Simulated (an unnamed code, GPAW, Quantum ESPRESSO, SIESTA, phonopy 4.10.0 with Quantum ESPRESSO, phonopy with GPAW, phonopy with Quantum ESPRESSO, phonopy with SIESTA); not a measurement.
**LiY (Pm-3m): bases and programs for finite displacements**

How far do programs and bases agree on the phonons of LiY (Pm-3m)?

Program: Quantum ESPRESSO 7.5. Level of theory: DFT LDA, scalar-relativistic, plane waves, JTH PAW pseudopotentials (first level). Results are calculated unless marked as measured.

The structure was built from a prototype and need not be the compound's stable phase.

**1. Set-up**

The structure is cubic, space group Pm-3m (No. 221). The conventional cell has a = 3.521 Å, b = 3.521 Å, c = 3.521 Å, α = 90.00°, β = 90.00°, γ = 90.00°. Nearest to Y lie 8 Li at 3.05 Å. Nearest to Li lie 8 Y at 3.05 Å. Farther neighbours are not listed.

**2. A first look**

A cheap run with smearing and empty bands tells whether the crystal has a gap, which sets the smearing width and the k meshes later on.

This step: DFT LDA, scalar-relativistic, plane waves, PAW; PAW set soft_1 (unnamed code).

Input file input.yaml:

```yaml
crystal:
  lattice:
    - [3.5208, 0.0, 0.0]
    - [0.0, 3.5208, 0.0]
    - [0.0, 0.0, 3.5208]
  atoms:
    - { symbol: "Y", position: [0.5, 0.5, 0.5] }
    - { symbol: Li, position: [0.0, 0.0, 0.0] }
kpoints:
  mp_grid: { grid: [6, 6, 6] }
hamiltonian:
  xc: lda
  pseudopotentials: { kind: paw, paw: { folder: soft_1 }, xc_functional: pbe }
scf:
  occupations: { method: gaussian, width: 0.1 }
output:
  forces: true
  stress: true
  eigenvalues: true
```

On the command line:

```console
> dft run input.yaml --threads 4 --pin off --max-ram 9216MiB --backend cpu --events-out ev --progress --plain --runs-dir out
```

Numbers of over 12 decimals in the logs are rounded to 6 here.

The log of the run:

```text
Engine: dft, aarch64-unknown-linux-gnu
Pseudopotentials: kind: paw
Pseudopotential: Y, paw, valence charge 11, recommended cutoff 420 eV (normal), soft_1/Y.paw
Pseudopotential: Li, paw, valence charge 3, recommended cutoff 420 eV (normal), soft_1/Li.paw
Functional definition: SPW92
  exchange = slater_x
  correlation = pw_c
Crystal: 2 atoms, lattice volume = 43.644 Å³
Basis set: ecut = 420 eV, 847 PW (Γ)
Bands: 11, of which v1, the nominal top of the filled ones, is band 7 counted from 1 (6 counted from 0)
Symmetry: 48 space group operations
Space group: Pm-3m (ITA 221), of the structure as read, at distance tolerance 3.5e-5 Å
k-points: 20 of 216
Non-local potential: Y, projectors of the file, l = 0: 3, l = 1: 2, l = 2: 2, l = 3: 1
Non-local potential: Li, projectors of the file, l = 0: 3, l = 1: 2, l = 2: 1
PAW form: soft (Blöchl's): semilocal exchange-correlation on the pseudo side does not see the compensation charge
[...]
E_ewald      = -862.507285
  E_core_change = 0.329585  (= ΣΔE_core)
  E_smearing   = -0.012775  (= −TS)
  E_closure    = -0.000000  (closes the sum)
  Σ components = -3946.866554   (vs F -3946.866554, Δ=0.00e0)
--- Forces (eV/Å), atoms counted from 1 ---
  atom   1  Y      0.00000000    -0.00000000     0.00000000
  atom   2  Li    -0.00000000    -0.00000000     0.00000000
  max |Σ_I F_I| component: 4.60e-29 eV/Å
--- Stress (GPa, compression-positive) ---
        3.529194      -0.000000       0.000000
       -0.000000       3.529194       0.000000
        0.000000       0.000000       3.529194
  P = ⅓ Tr σ = 3.5292 GPa (35.292 kbar)
--- Band table (eV; the first three rows and the last of 20) ---
  k-point 0: bands = [... 3 lower, -14.7009, -14.7009, 3.2363, 7.4410, 7.4410, 12.0788, 12.0788, 12.0788]
  k-point 1: bands = [... 3 lower, -14.6922, -14.6922, 3.6034, 7.5635, 7.5941, 11.0402, 11.0402, 12.1394]
  k-point 2: bands = [... 3 lower, -14.6748, -14.6748, 4.4469, 7.5100, 7.9415, 9.9932, 9.9932, 12.2656]
  k-point 19: bands = [... 3 lower, -14.9794, -14.9794, 6.5011, 6.5011, 6.5011, 13.0832, 13.0832, 13.0832]
[key lines of the parts left out:]
SCF converged after 6 iterations
Free energy (F): -3946.866554 eV
Fermi energy:    7.639321 eV
```

The job ended after 0.29 s (4 threads of Arm Neoverse V2, shared host; peak memory 0.27 GiB).

Worked out from the results:

```yaml
pressure: 3.529 GPa
volume_per_atom: 21.82 Å³
gap_on_the_k_mesh: 0 eV
```

No gap opens on this mesh, so smearing is kept; the start stands at 3.5 GPa.

**3. The level's own cell, Quantum ESPRESSO LDA**

A level has its own equilibrium cell, which is sought here; levels that aren't relaxed below take the first one's cell. Plane waves with JTH PAW potentials: the basis doesn't move with the atoms and converges with the cutoff.

This step: DFT LDA, scalar-relativistic, plane waves, JTH PAW pseudopotentials (Quantum ESPRESSO 7.5).

Input file relax.py:

```python
import os
import numpy as np
from ase.io import read, write
from ase.calculators.espresso import Espresso, EspressoProfile
from ase.constraints import FixSymmetry
from ase.optimize import BFGS
from ase.filters import FrechetCellFilter

def calculator(label):
    return Espresso(profile=EspressoProfile(command='mpirun -n 4 pw.x -nk 4', pseudo_dir=os.path.abspath('pseudo')), directory=label,
                    pseudopotentials={'Y': 'Y.upf', 'Li': 'Li.upf'}, kpts=(12, 12, 12),
                    input_data=dict(ecutwfc=68.0, ecutrho=340.0, occupations='smearing', smearing='fd', degauss=0.00735, conv_thr=1e-10,
                                    mixing_beta=0.7, electron_maxstep=200, tprnfor=True, tstress=True))

atoms = read('POSCAR')
atoms.set_constraint(FixSymmetry(atoms, symprec=1e-3))
atoms.calc = calculator('relax')
opt = BFGS(FrechetCellFilter(atoms), trajectory='relax.traj')
if not opt.run(fmax=0.002, steps=80):
    raise RuntimeError('relaxation not converged')
print('cell', atoms.cell.cellpar().round(4), 'volume per atom', round(atoms.get_volume() / len(atoms), 4))
```

Input file POSCAR:

```
Y  Li
 1.0000000000000000
     3.5207999999999999    0.0000000000000000    0.0000000000000000
     0.0000000000000000    3.5207999999999999    0.0000000000000000
     0.0000000000000000    0.0000000000000000    3.5207999999999999
 Y   Li 
   1   1
Direct
  0.5000000000000000  0.5000000000000000  0.5000000000000000
  0.0000000000000000  0.0000000000000000  0.0000000000000000
```

On the command line:

```console
> python relax.py
```

The log of the run:

```text
[clock times left out]
Step          Energy          fmax
BFGS:    0    -3941.644629        0.480023
BFGS:    1    -3941.653944        0.422151
BFGS:    2    -3941.686846        0.018591
BFGS:    3    -3941.686925        0.000854
cell [ 3.6265  3.6265  3.6265 90.     90.     90.    ] volume per atom 23.8479
```

Relaxation path:

```csv
step,energy less that of the first step (eV),volume (Å³)
1,0.0000,43.64
2,-0.0093,44.10
3,-0.0422,47.53
4,-0.0423,47.70
```

```csv
"conventional cell, symmetrised",before,after,change
a (Å),3.521,3.627,+3.0 %
b (Å),3.521,3.627,+3.0 %
c (Å),3.521,3.627,+3.0 %
volume (Å³/atom),21.82,23.85,+9.3 %
```

Final coordinates:

```cif
data_structure
_symmetry_space_group_name_H-M 'P 1'
_symmetry_Int_Tables_number 1
_cell_length_a 3.6265
_cell_length_b 3.6265
_cell_length_c 3.6265
_cell_angle_alpha 90.000
_cell_angle_beta 90.000
_cell_angle_gamma 90.000
_cell_volume 47.70
loop_
_atom_site_label
_atom_site_type_symbol
_atom_site_fract_x
_atom_site_fract_y
_atom_site_fract_z
_atom_site_occupancy
Y1 Y 0.50000 0.50000 0.50000 1
Li2 Li 0.00000 0.00000 0.00000 1
```

Worked out from the results:

| Item | Value |
| --- | --- |
| volume per atom | 23.85 Å³ |

The cutoff is raised for this step, since the stress converges more slowly than the forces and a low one would shrink the cell.

**4. Forces on displaced supercells, Quantum ESPRESSO LDA (own cell)**

Moving one atom of a 2×2×2 supercell by 0.03 Å and reading all forces gives a row of force constants; symmetry keeps the number of cells small.

Input file forces.py:

```python
import os
import numpy as np
from ase.io import read, write
from ase.calculators.espresso import Espresso, EspressoProfile
from glob import glob

def calculator(label):
    return Espresso(profile=EspressoProfile(command='mpirun -n 4 pw.x -nk 4', pseudo_dir=os.path.abspath('pseudo')), directory=label,
                    pseudopotentials={'Y': 'Y.upf', 'Li': 'Li.upf'}, kpts=(5, 5, 5),
                    input_data=dict(ecutwfc=50.0, ecutrho=250.0, occupations='smearing', smearing='fd', degauss=0.00735, conv_thr=1e-10,
                                    mixing_beta=0.7, electron_maxstep=200, tprnfor=True, tstress=False))

forces = []
for name in sorted(glob('POSCAR-*')):
    atoms = read(name, format='vasp')
    atoms.calc = calculator(name.replace('POSCAR', 'disp'))
    forces.append(atoms.get_forces())
    print(name, 'energy', round(atoms.get_potential_energy(), 6), 'eV  largest force', round(float(abs(forces[-1]).max()), 5), 'eV/A', flush=True)
np.save('forces.npy', np.array(forces))
```

Input file POSCAR:

```
Y  Li
 1.0000000000000000
     3.6265450999999986    0.0000000000000000    0.0000000000000000
     0.0000000000000000    3.6265450999999986    0.0000000000000000
     0.0000000000000000    0.0000000000000000    3.6265450999999986
 Y   Li 
   1   1
Direct
  0.5000000000000000  0.5000000000000000  0.5000000000000000
  0.0000000000000000  0.0000000000000000  0.0000000000000000
```

Input file displace.py:

```python
import phonopy
from phonopy.interface.calculator import read_crystal_structure, write_supercells_with_displacements

cell, info = read_crystal_structure('POSCAR', interface_mode='vasp')
ph = phonopy.Phonopy(cell, supercell_matrix=[2, 2, 2], primitive_matrix='P')
ph.generate_displacements(distance=0.03)
write_supercells_with_displacements('vasp', ph.supercell, ph.supercells_with_displacements)
ph.save('phonopy_disp.yaml')
print(len(ph.supercells_with_displacements), 'displaced supercells of', len(ph.supercell), 'atoms')
```

On the command line:

```console
> python displace.py
> python forces.py
```

The log of the run:

```text
POSCAR-001 energy -31533.450013 eV  largest force 0.08941 eV/A
POSCAR-002 energy -31533.450307 eV  largest force 0.06979 eV/A
```

The largest force components lie between 0.070 and 0.089 eV/Å. The forces are taken at 50 Ry, well under the cutoff of the relaxation, so they carry a larger basis error.

**5. Force constants by phonopy, Quantum ESPRESSO LDA (own cell)**

Forces over shifts give the constants, symmetry fills in the rest, and the drift of the forces is removed so that the acoustic modes vanish at Γ. Only wavevectors that fit the supercell are exact.

Input file phonons.py:

```python
import numpy as np
import phonopy

ph = phonopy.load('phonopy_disp.yaml', produce_fc=False, is_nac=False)
f = np.load('forces.npy')
ph.forces = f - f.mean(axis=1, keepdims=True)
ph.produce_force_constants()
ph.symmetrize_force_constants()
ph.run_mesh([2, 2, 2], is_gamma_center=True)
for q, w, x in zip(ph.mesh.qpoints, ph.mesh.weights, ph.mesh.frequencies):
    print('q', np.round(q, 4), 'weight', w, 'THz', np.round(x, 3))
ph.run_mesh([15, 15, 15], is_gamma_center=True)
ph.run_thermal_properties(temperatures=[100, 300], cutoff_frequency=0.05)
for t, F, S, C in zip(*ph.thermal_properties.thermal_properties):
    print(f'T {t:.0f} K  F {F:.3f} kJ/mol  S {S:.3f} J/K/mol  Cv {C:.3f} J/K/mol')
```

On the command line:

```console
> python phonons.py
```

The log of the run:

```text
q [0. 0. 0.] weight 1 THz [-0.    -0.     0.    10.072 10.072 10.072]
q [-0.5  0.   0. ] weight 3 THz [2.56  2.56  2.722 8.428 9.765 9.765]
q [-0.5 -0.5  0. ] weight 3 THz [ 1.973  2.156  2.156  8.189  8.189 10.445]
q [-0.5 -0.5 -0.5] weight 1 THz [4.078 4.078 4.078 8.009 8.009 8.009]
T 100 K  F 5.895 kJ/mol  S 24.998 J/K/mol  Cv 28.373 J/K/mol
T 300 K  F -3.754 kJ/mol  S 67.029 J/K/mol  Cv 45.537 J/K/mol
```

Worked out from the results:

| Item | Value |
| --- | --- |
| share of modes beyond 3i cm⁻¹ on the dense interpolated mesh | 0 |
| mean frequency | 193.1 cm⁻¹ |
| Debye temperature (second moment) | 416 K |
| logarithmic mean frequency | 154.8 cm⁻¹ |
| lowest frequency on the path | 0 cm⁻¹ |
| highest optical zone-centre mode (no LO-TO term) | 335.9 cm⁻¹ |
| lowest optical zone-centre mode | 335.9 cm⁻¹ |
| lowest mode on the q mesh (acoustic ones at the zone centre apart) | 65.8 cm⁻¹ |
| zero-point energy per atom | 35.9 meV |
| heat capacity at 300 K | 22.77 J/(mol atoms K) |
| vibrational entropy at 300 K | 33.53 J/(mol atoms K) |

No LO-TO term; unit eigenvectors of the mass-weighted matrix. The modes at Γ (shares of kinetic energy by element, %):

```csv
mode,frequency (cm⁻¹),symmetry,Y %,Li %
1,0.0,T1u,93,7
2,0.0,T1u,93,7
3,0.0,T1u,93,7
4,335.9,T1u,7,93
5,335.9,T1u,7,93
6,335.9,T1u,7,93
```

Displacements in mode 4 (335.9 cm⁻¹), the largest set to 1:
```
Y1   0.00  0.00 -0.08
Li2  0.00  0.00  1.00
```

Frequencies (cm⁻¹) at each irreducible wavevector; negative means imaginary. Frequencies by wavevector:

```csv
q (fractions),star,mode 1,mode 2,mode 3,mode 4,mode 5,mode 6
0 0 0,1,0,0,0,335.9,335.9,335.9
-0.5 0 0,3,85.39,85.39,90.8,281.1,325.7,325.7
-0.5 -0.5 0,3,65.8,71.91,71.91,273.2,273.2,348.4
-0.5 -0.5 -0.5,1,136,136,136,267.2,267.2,267.2
```

Phonopy, no LO-TO term. Phonon branches along the path, in cm⁻¹:

```csv
point,branch 1,branch 2,branch 3,branch 4,branch 5,branch 6
Γ,0,0,0,336,336,336
halfway,58,59,59,311,331,331
X,85,85,91,281,326,326
halfway,76,80,84,277,300,337
M,66,72,72,273,273,348
halfway,48,69,89,301,310,334
Γ,0,0,0,336,336,336
halfway,77,77,95,302,307,307
R,136,136,136,267,267,267
halfway,88,99,100,274,304,307
X,85,85,91,281,326,326
jump to R,136,136,136,267,267,267
halfway,107,108,108,271,271,310
M,66,72,72,273,273,348
```

The phonon branches as a text plot (rows in cm⁻¹):

```
    341 |**        **********   ****                           **
    327 | *********          ****   ***                ***    *
    312 |   *     **         **       ***           ***      *
    298 |    **     *      **           **         **       *
    283 |      ********  ***              **     **   **** *
    269 |            *****                  **********    *******
    254 |
    240 |
    225 |
    210 |
    196 |
    181 |
    167 |
    152 |
    138 |                                     **          *
    123 |                                  ***  **         *
    109 |                                 **      **        **
     94 |      ****        **          ***         *******    *
     80 |     ********* ***  *        * *            *****     **
     65 |   **       **********      * *                        *
     51 |                   * **    * *
     36 |  *                 ****    *
     22 | *                    *** **
      7 |*                       ***
         Γ      X      M          Γ            R        X|R     M
```

The phonon density of states has structure finer than the step of the table below, so its rows give means over 20 cm⁻¹, whole bins alone (the curve runs from -10 to 368 cm⁻¹). Peaks (cm⁻¹: height): Li 277.9: 0.0629, 287.4: 0.0461, 301.7: 0.0397, 330.3: 0.0592; Y 89.9: 0.0780.

Phonopy on the run's constants, 15x15x15 mesh, Gaussian sigma 2.7 cm-1. The phonon density of states by wavenumber; means over each step; values in 1/cm⁻¹/cell:

```csv
wavenumber (cm⁻¹),Li,Y
0,5.4e-6,7.3e-5
20,1.3e-4,0.00177
40,4.6e-4,0.00713
60,0.00104,0.0233
80,0.00140,0.0671
100,5.3e-4,0.0370
120,1.3e-4,0.00896
140,4.9e-6,9.8e-4
160,0,0
180,0,0
200,0,0
220,0,0
240,0,0
260,0.00331,9.6e-5
280,0.0459,0.00136
300,0.0313,7.8e-4
320,0.0438,0.00104
340,0.0220,4.3e-4
```

Harmonic thermodynamic functions per atom, summed by phonopy over a mesh off the zone centre; melting is ignored. Thermodynamic functions:

```csv
T (K),F_vib (meV/atom),S (J/mol-atom/K),C_V (J/mol-atom/K)
0,35.9,0,0
50,35.09,4.873,8.192
100,30.54,12.51,14.19
200,10.92,24.7,20.59
300,-19.49,33.53,22.77
400,-57.86,40.22,23.67
500,-102.4,45.56,24.11
600,-152,49.98,24.36
700,-205.8,53.74,24.51
800,-263.2,57.02,24.61
900,-323.8,59.93,24.68
1000,-387.3,62.53,24.73
```

The lowest mode on the 2×2×2 mesh, acoustic ones at Γ apart, lies at 66 cm⁻¹.

**6. The level's own cell, GPAW LDA**

A level has its own equilibrium cell, which is sought here; levels that aren't relaxed below take the first one's cell. Plane waves don't move with the atoms and converge with the cutoff; the PAW setups add fixed atomic parts.

This step: DFT LDA, scalar-relativistic, plane waves, GPAW PAW setups (GPAW 26.7.0).

Input file relax.py:

```python
import os
import numpy as np
from ase.io import read, write
from gpaw import GPAW, PW, FermiDirac
from ase.constraints import FixSymmetry
from ase.optimize import BFGS
from ase.filters import FrechetCellFilter

def calculator(label):
    return GPAW(mode=PW(850), xc='LDA', kpts={'size': (12, 12, 12), 'gamma': True}, occupations=FermiDirac(0.1),
                convergence={'forces': 1e-4, 'density': 1e-7}, maxiter=200, txt=label + '.txt')

atoms = read('POSCAR')
atoms.set_constraint(FixSymmetry(atoms, symprec=1e-3))
atoms.calc = calculator('relax')
opt = BFGS(FrechetCellFilter(atoms), trajectory='relax.traj')
if not opt.run(fmax=0.002, steps=80):
    raise RuntimeError('relaxation not converged')
print('cell', atoms.cell.cellpar().round(4), 'volume per atom', round(atoms.get_volume() / len(atoms), 4))
```

POSCAR is that of step 4.

On the command line:

```console
> mpirun -n 4 gpaw python relax.py
```

The log of the run:

```text
[clock times left out]
Step          Energy          fmax
BFGS:    0       -6.999886        0.018127
BFGS:    1       -6.999899        0.016120
BFGS:    2       -6.999950        0.000032
cell [ 3.6308  3.6308  3.6308 90.     90.     90.    ] volume per atom 23.9317
cell [ 3.6308  3.6308  3.6308 90.     90.     90.    ] volume per atom 23.9317
cell [ 3.6308  3.6308  3.6308 90.     90.     90.    ] volume per atom 23.9317
cell [ 3.6308  3.6308  3.6308 90.     90.     90.    ] volume per atom 23.9317
```

The steps of the relaxation:

```csv
step,energy less that of the first step (eV),volume (Å³)
1,0.0000,47.70
2,0.0000,47.71
3,-0.0001,47.86
```

```csv
"conventional cell, symmetrised",before,after,change
a (Å),3.627,3.631,+0.1 %
b (Å),3.627,3.631,+0.1 %
c (Å),3.627,3.631,+0.1 %
volume (Å³/atom),23.85,23.93,+0.4 %
```

The relaxed structure:

```
CELL_PARAMETERS angstrom
3.63079 0.00000 0.00000
0.00000 3.63079 0.00000
0.00000 0.00000 3.63079
ATOMIC_POSITIONS crystal
Y 0.50000 0.50000 0.50000
Li 0.00000 0.00000 0.00000
```

Numbers from this step:

| Quantity | Value |
| --- | --- |
| volume per atom | 23.93 Å³ |

Its volume is 0.4 % above that of the first level. The cutoff is raised for this step, since the stress converges more slowly than the forces and a low one would shrink the cell.

**7. Displaced cells, GPAW LDA (own cell)**

Input file forces.py:

```python
import os
import numpy as np
from ase.io import read, write
from gpaw import GPAW, PW, FermiDirac
from glob import glob
from ase.parallel import parprint, world

def calculator(label):
    return GPAW(mode=PW(650), xc='LDA', kpts={'size': (5, 5, 5), 'gamma': True}, occupations=FermiDirac(0.1),
                convergence={'forces': 1e-4, 'density': 1e-7}, maxiter=200, txt=label + '.txt')

forces = []
for name in sorted(glob('POSCAR-*')):
    atoms = read(name, format='vasp')
    atoms.calc = calculator(name.replace('POSCAR', 'disp'))
    forces.append(atoms.get_forces())
    parprint(name, 'energy', round(atoms.get_potential_energy(), 6), 'eV  largest force', round(float(abs(forces[-1]).max()), 5), 'eV/A', flush=True)
if world.rank == 0:
    np.save('forces.npy', np.array(forces))
```

Input file POSCAR:

```
Y  Li
 1.0000000000000000
     3.6307902000000007    0.0000000000000000    0.0000000000000000
     0.0000000000000000    3.6307902000000007    0.0000000000000000
     0.0000000000000000    0.0000000000000000    3.6307902000000007
 Y   Li 
   1   1
Direct
  0.5000000000000000  0.5000000000000000  0.5000000000000000
  0.0000000000000000  0.0000000000000000  0.0000000000000000
```

displace.py is that of step 4.

On the command line:

```console
> python displace.py
> mpirun -n 4 gpaw python forces.py
```

The log of the run:

```text
POSCAR-001 energy -55.654812 eV  largest force 0.08929 eV/A
POSCAR-002 energy -55.655079 eV  largest force 0.06997 eV/A
```

Worked out from the results:

| Quantity | Value |
| --- | --- |
| net force left over, by displaced cell | 0, 0 eV/Å |

The largest force components lie between 0.070 and 0.089 eV/Å. The forces are taken at 650 eV, well under the cutoff of the relaxation, so they carry a larger basis error.

(Part 1 of 3 ends here.)

[Host names and launcher messages were left out of these logs when they were recorded.]

[Logs are printed without paths, hosts, clocks, repeated set-up lines and the standing remarks that a program may print on its own settings, such as how far it seeks lower states.]

[Hosts, paths, dates, database ids (printed as entryN), source tags and the programs' standing remarks are cut or masked in the printed files.]
